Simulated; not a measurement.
NaHI2: relaxing a made-up structure. The structure is monoclinic, space group C2 (No. 5). Conventional cell: a = 7.592 Å, b = 8.550 Å, c = 4.506 Å, α = 90.00°, β = 107.30°, γ = 90.00°. Nearest to I lie 1 H at 1.92 Å and 3 Na at 3.27 to 3.53 Å. Nearest to Na lie 6 I at 3.27 to 3.53 Å. Nearest to H lie 2 I at 1.92 Å. Farther neighbours and most contacts between anions are not listed. The calculation used DFT, PBE, plane-wave PAW, files of the set soft_1, scalar-relativistic, no spin, cell and ions relaxed at zero pressure; PAW set soft_1 (and 1 further level or step), with cutoff 420 eV, 5×5×6 k-mesh, Fermi-Dirac occupations, smearing width 0.05 eV, PAW set soft 1 in one of its runs. The space group, relaxed is C2. The conventional cell is a = 7.592, b = 8.550, c = 4.506 Å; α = 90.0°, β = 107.3°, γ = 90.0°. The volume per atom is 34.91 Å³ (guess 30.21). It took 2 runs, 2 min in all on 4 threads of Arm Neoverse N1, shared host (the runs of this entry). NaHI2 relaxes to C2 with a = 7.592, b = 8.550 and c = 4.506 Å. The guessed volume was 13 % too small. Spin-orbit coupling is left out, which can matter for elements this heavy.

[Hosts, paths, dates, database ids (printed as entryN), source tags and the programs' standing remarks are cut or masked in the printed files.]
